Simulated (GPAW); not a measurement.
**zinc-blende (ZnSe)₁₋ₓ(CdSe)ₓ at x = 0: the Se K absorption edge**

Aim: the Se K edge in zinc-blende (ZnSe)₁₋ₓ(CdSe)ₓ at x = 0, one member of a composition series.

Calculated with GPAW 26.7.0; X-ray absorption from dipole matrix elements to empty bands, plane-wave PAW LDA.

## (1) Starting point

It takes space group F-43m (No. 216, cubic). Conventional cell: a = 5.668 Å, b = 5.668 Å, c = 5.668 Å, α = 90.00°, β = 90.00°, γ = 90.00°. Nearest to Zn lie 4 Se at 2.45 Å. Nearest to Se lie 4 Zn at 2.45 Å. 16-atom zinc-blende cell, 0 of 8 Zn sites taken by Cd at random, lattice constants typed for the ends and interpolated (Vegard). Farther neighbours and most contacts between anions are not listed.

As a file:

```cif
data_structure
_symmetry_space_group_name_H-M 'F-43m'
_symmetry_Int_Tables_number 216
_cell_length_a 5.6680
_cell_length_b 5.6680
_cell_length_c 5.6680
_cell_angle_alpha 90.000
_cell_angle_beta 90.000
_cell_angle_gamma 90.000
_cell_volume 182.09
loop_
_atom_site_label
_atom_site_type_symbol
_atom_site_symmetry_multiplicity
_atom_site_Wyckoff_symbol
_atom_site_fract_x
_atom_site_fract_y
_atom_site_fract_z
_atom_site_occupancy
Zn1 Zn 4 a 0.00000 0.00000 0.00000 1
Se1 Se 4 c 0.25000 0.75000 0.75000 1
```

## (2) Ground state of the crystal

The ground state comes first: it tells whether the system has a gap, which decides how the excited electron is treated.

scf.py reads:

```python
import numpy as np
from ase import Atoms
from ase.parallel import parprint, paropen
from gpaw import GPAW, PW, FermiDirac, Mixer, MixerDif, setup_paths
from gpaw.test import gen
setup_paths.insert(0, '.')
gen('Se', name='nch1s', xcname='LDA', corehole=(1, 0, 0), write_xml=True)
from gpaw.mpi import world
world.barrier()

atoms = Atoms('ZnSeZnSeZnSeZnSeZnSeZnSeZnSeZnSe',
    cell=[[0, 5.668, 5.668],
     [5.668, 0, 5.668],
     [5.668, 5.668, 0]],
    scaled_positions=[[0, 0, 0],
     [0.125, 0.125, 0.125],
     [0, 0, 0.5],
     [0.125, 0.125, 0.625],
     [0, 0.5, 0],
     [0.125, 0.625, 0.125],
     [0, 0.5, 0.5],
     [0.125, 0.625, 0.625],
     [0.5, 0, 0],
     [0.625, 0.125, 0.125],
     [0.5, 0, 0.5],
     [0.625, 0.125, 0.625],
     [0.5, 0.5, 1],
     [0.625, 0.625, 0.125],
     [0.5, 0.5, 0.5],
     [0.625, 0.625, 0.625]],
    pbc=True)
atoms.calc = calc = GPAW(legacy_gpaw=True, mode=PW(400, force_complex_dtype=True), xc='LDA', setups={1: 'nch1s'},
    kpts={'size': (4, 4, 4), 'gamma': True}, occupations=FermiDirac(0.05),
    charge=0, mixer=Mixer(0.1, 5, 50), maxiter=150,
    convergence={'density': 0.0001, 'eigenstates': 1e-6}, txt='scf.txt')
energy = atoms.get_potential_energy() + calc.get_reference_energy()
ef = calc.get_fermi_level()
out = dict(energy=energy, fermi=ef, forces=atoms.get_forces().tolist())
parprint(f'all-electron energy {energy:.4f} eV, Fermi level {ef:.4f} eV')
ev = np.array([[calc.get_eigenvalues(k, s) for k in range(len(calc.get_ibz_k_points()))] for s in range(calc.get_number_of_spins())])
out['homo'], out['lumo'], out['counts'] = ev[ev < ef].max(), ev[ev > ef].min(), sorted(set((ev < ef).sum((0, 2)).tolist()))
out['filled'] = (ev[:, 0] < ef).sum(1).tolist()
import json
with paropen('out.json', 'w') as f:
    json.dump(out, f)
```

On the command line:

```console
> OMP_NUM_THREADS=1 mpirun -n 4 gpaw python scf.py
```

Numbers of over 12 decimals in the logs are rounded to 6 here.

Log:

```text
Input parameters:
  convergence: {density: 0.0001,
                eigenstates: 1e-06}
  kpts: {gamma: True,
         size: (4, 4, 4)}
  maxiter: 150
  mixer: {backend: pulay,
          beta: 0.1,
          method: separate,
          nmaxold: 5,
          weight: 50}
  mode: {ecut: 400.0,
         force_complex_dtype: True,
         name: pw}
  occupations: {fixmagmom: False,
                name: fermi-dirac,
                width: 0.05}
  setups: {1: nch1s}

Initialize ...

[... PAW data sets ...]

Reference energy: -918440.602748  # eV

Spin-paired calculation

[... convergence settings ...]
Symmetries present (total): 6
  [... symmetry matrices ...]

64 k-points: 4 x 4 x 4 Monkhorst-Pack grid + [1/8,1/8,1/8]
13 k-points in the irreducible part of the Brillouin zone
       k-points in crystal coordinates                weights
   0:     0.00000000    0.00000000    0.00000000          1/64
   1:     0.25000000    0.00000000   -0.25000000          6/64
   2:     0.25000000    0.00000000    0.00000000          6/64
   3:     0.25000000    0.25000000   -0.25000000          6/64
   4:     0.25000000    0.25000000    0.00000000          6/64
   5:     0.25000000    0.25000000    0.25000000          2/64
   6:     0.50000000    0.00000000    0.00000000          3/64
   7:     0.50000000    0.25000000   -0.25000000          6/64
   8:     0.50000000    0.25000000    0.00000000         12/64
   9:     0.50000000    0.25000000    0.25000000          6/64
          ...
  12:     0.50000000    0.50000000    0.50000000          1/64

Wave functions: Plane wave expansion
  Cutoff energy: 400.000 eV
  Number of coefficients (min, max): 6586, 6652
  Pulay-stress correction: 0.000000 eV/Ang^3 (de/decut=0.000000)
  Using FFTW library
  Wavefunction extrapolation:
    Improved wavefunction reuse through dual PAW basis

Occupation numbers: Fermi-Dirac:
  width: 0.0500  # eV

Eigensolver
   Davidson(niter=2)

Densities:
  Coarse grid: 40*40*40 grid
  Fine grid: 80*80*80 grid
  Total Charge: 0.000000

Density mixing:
  Method: separate
  Backend: pulay
  Linear mixing parameter: 0.1
  old densities: 5
  Width of damping distribution: 1.1
  Damping of long wavelength oscillations: 50

[... Hamiltonian set-up ...]
Number of atoms: 16
Number of atomic orbitals: 104
Number of bands in calculation: 91
Number of valence electrons: 144
Bands to converge: occupied

... initialized

Initializing position-dependent things.

Density initialized from atomic densities
Creating initial wave functions:
  91 bands from LCAO basis set

                             Se
                                  Zn
                    Se   Zn
                      Se

             Se             Se
                  Zn
                   Se
         Zn            Zn
                    Se
            SeZn
                Zn

       Zn

Atomic positions and initial magnetic moments

Positions:
   0 Zn     0.000000    0.000000    0.000000    ( 0.0000,  0.0000,  0.0000)
   1 Se     1.417000    1.417000    1.417000    ( 0.0000,  0.0000,  0.0000)
   2 Zn     2.834000    2.834000    0.000000    ( 0.0000,  0.0000,  0.0000)
   3 Se     4.251000    4.251000    1.417000    ( 0.0000,  0.0000,  0.0000)
   4 Zn     2.834000    0.000000    2.834000    ( 0.0000,  0.0000,  0.0000)
   5 Se     4.251000    1.417000    4.251000    ( 0.0000,  0.0000,  0.0000)
   6 Zn     5.668000    2.834000    2.834000    ( 0.0000,  0.0000,  0.0000)
[...]
13 Se     4.251000    4.251000    7.085000    ( 0.0000,  0.0000,  0.0000)
  14 Zn     5.668000    5.668000    5.668000    ( 0.0000,  0.0000,  0.0000)
  15 Se     7.085000    7.085000    7.085000    ( 0.0000,  0.0000,  0.0000)

Unit cell:
           periodic     x           y           z      points  spacing
  1. axis:    yes    0.000000    5.668000    5.668000    40     0.1636
  2. axis:    yes    5.668000    0.000000    5.668000    40     0.1636
  3. axis:    yes    5.668000    5.668000    0.000000    40     0.1636

  Lengths:   8.015762   8.015762   8.015762
  Angles:   60.000000  60.000000  60.000000

Effective grid spacing dv^(1/3) = 0.1785

iter:   1   -60.009376
iter:   2   -60.193870   -0.29  -1.25
iter:   3   -59.194792   -1.27  -1.31
iter:   4   -59.284450   -1.76  -1.59
iter:   5   -59.209622   -2.06  -1.72
iter:   6   -59.181581   -3.04  -2.16
iter:   7   -59.150560c  -2.60  -2.57
iter:   8   -59.147111c  -3.66  -2.67
iter:   9   -59.147572c  -3.63  -2.94
iter:  10   -59.145552c  -4.28  -3.05
iter:  11   -59.145557c  -5.13  -3.94
iter:  12   -59.145555c  -5.98  -4.11c
iter:  13   -59.145552c  -6.87c -4.69c

Converged after 13 iterations.

Dipole moment: (-28.955332, -28.955332, -28.955332) |e|*Ang

Energy contributions relative to reference atoms: (reference = -918440.602748)

Kinetic:        +83.074716
Potential:      -70.813645
External:        +0.000000
XC:             -70.798787
Entropy (-ST):   -0.000002
Local:           -0.607835
SIC:             +0.000000
--------------------------
Free energy:    -59.145553
Extrapolated:   -59.145552

Showing only first 2 kpts
 Kpt  Band  Eigenvalues  Occupancy
  0    70      3.54960    1.99997
  0    71      3.54960    1.99997
  0    72      4.59395    0.00012
  0    73      5.91007    0.00000

  1    70      2.64741    2.00000
  1    71      3.34512    2.00000
  1    72      6.45562    0.00000
  1    73      6.81953    0.00000

Fermi level: 4.10610

Gap: 1.044 eV
Transition (v -> c):
  (s=0, k=0, n=71, [0.00, 0.00, 0.00]) -> (s=0, k=0, n=72, [0.00, 0.00, 0.00])
No difference between direct/indirect transitions

Forces in eV/Ang:
  0 Zn    0.00002    0.00002    0.00002
  1 Se    0.00004    0.00004    0.00004
  2 Zn   -0.00002   -0.00002    0.00001
  3 Se    0.00005    0.00005    0.00014
  4 Zn   -0.00002    0.00001   -0.00002
  5 Se    0.00005    0.00014    0.00005
  6 Zn   -0.00002    0.00000    0.00000
[...]
13 Se    0.00006    0.00006    0.00001
 14 Zn   -0.00002   -0.00002   -0.00002
 15 Se    0.00011    0.00011    0.00011
Scalar-relativistic atomic LDA calculation for Se (Selenium, Z=34)
Core hole in 1s state (1s occupation: 2.0)
600 radial gridpoints.
|------------------------------------------------|
|------------------------------------------------|
[... the atom generator's iteration count ...]

Energy contributions:
-------------------------
Kinetic:    +2473.673807
XC:           -84.568572
Potential:  -4815.191637
-------------------------
Total:      -2426.086403

state      eigenvalue         ekin         rmax
-----------------------------------------------
1s^2.0 :  -458.454063   585.610500        0.029
2s^2.0 :   -58.944272   113.958427        0.165
2p^6.0 :   -51.926385   111.024402        0.132
3s^2.0 :    -7.811225    26.858720        0.503
3p^6.0 :    -5.612216    24.321149        0.500
3d^10.0:    -1.962010    19.216000        0.451
4s^2.0 :    -0.642093     3.714776        1.502
4p^4.0 :    -0.244602     2.288913        1.798
-----------------------------------------------
(units: Bohr and Hartree)

Generating PAW setup
Kinetic energy of the core from tauc = 2487.595922257786
Cutoffs:
rc(s)=1.600
rc(p)=1.900
rc(d)=1.600
rc(vbar)=1.440
rc(comp)=1.600
rc(nct)=1.900

Kinetic energy of the core states: 2457.088603
Charge: 0.0
Core electrons: 28.0
Valence electrons: 6.0
Pseudo-core charge: 1.089569
Shape function alpha=3.906
Pseudo-electron charge 7.390631
state    eigenvalue         norm
--------------------------------
4s(2) :    -0.642093     1.095786
*s    :     0.357907
4p(4) :    -0.244602     1.027373
*p    :     0.755398
*d    :     0.000000
--------------------------------

Diagonalizing with gridspacing h=0.050

state   all-electron     PAW
-------------------------------
4s:      -0.642093    -0.642657
4p:      -0.244602    -0.244988
*d:                    0.040490
*f:                    0.073581
-------------------------------
all-electron energy -918499.7483 eV, Fermi level 4.1061 eV
```

It took 57 s on 4 MPI ranks of Intel Xeon 6975P-C (Granite Rapids), shared host; peak memory 0.37 GiB; 3.8 min of CPU time.

The mesh shows a gap of 1.04 eV. The excited electron is kept all the same, so that all members of the series, with or without a gap, are treated alike.

## (3) Reference energy of the cell

The photon energy needs a difference of total energies, so the cell and mesh of the coming hole run are first run without a hole.

scf.py, as its differences from that of step 2:

```diff
@@ -26,3 +26,3 @@
      [0.625, 0.125, 0.625],
-     [0.5, 0.5, 1],
+     [0.5, 0.5, 0],
      [0.625, 0.625, 0.125],
@@ -32,3 +32,3 @@
 atoms.calc = calc = GPAW(legacy_gpaw=True, mode=PW(400, force_complex_dtype=True), xc='LDA', setups={1: 'nch1s'},
-    kpts={'size': (4, 4, 4), 'gamma': True}, occupations=FermiDirac(0.05),
+    kpts={'size': (3, 3, 3), 'gamma': True}, occupations=FermiDirac(0.02),
     charge=0, mixer=Mixer(0.1, 5, 50), maxiter=150,
```

Log:

```text
Input parameters:
  convergence: {density: 0.0001,
                eigenstates: 1e-06}
  kpts: {gamma: True,
         size: (3, 3, 3)}
  maxiter: 150
  mixer: {backend: pulay,
          beta: 0.1,
          method: separate,
          nmaxold: 5,
          weight: 50}
  mode: {ecut: 400.0,
         force_complex_dtype: True,
         name: pw}
  occupations: {fixmagmom: False,
                name: fermi-dirac,
[...]
4s(2) :    -0.642093     1.095786
*s    :     0.357907
4p(4) :    -0.244602     1.027373
*p    :     0.755398
*d    :     0.000000
--------------------------------

Diagonalizing with gridspacing h=0.050

state   all-electron     PAW
-------------------------------
4s:      -0.642093    -0.642657
4p:      -0.244602    -0.244988
*d:                    0.040490
*f:                    0.073581
-------------------------------
all-electron energy -918499.6965 eV, Fermi level 4.0606 eV
[key lines of the parts left out:]
Converged after 13 iterations.
Dipole moment: (-28.938549, -28.938549, -28.938549) |e|*Ang
Free energy:    -59.093716
Fermi level: 4.06060
```

Elapsed: 33 s, on 4 MPI ranks; peak memory 0.28 GiB; 2.2 min of CPU time.

Reference energy: -918499.696 eV with the cores included.

(Continued in part 2 of 2.)

[Banner, clock and machine lines of the logs are left out without a mark of their own.]

[Logs are printed without paths, hosts, clocks, repeated set-up lines and the standing remarks that a program may print on its own settings, such as how far it seeks lower states.]

[Hosts, paths, dates, database ids (printed as entryN), source tags and the programs' standing remarks are cut or masked in the printed files.]

[Lists of maxima count a maximum above −3 eV only where it reaches 4 % of the highest in the window and stands out from its surroundings by 2 % of it (1.5 % where it reaches 55 %); shoulders and weaker maxima are passed over, and of the rest the first, up to two pre-edge ones and the few strongest are named.]
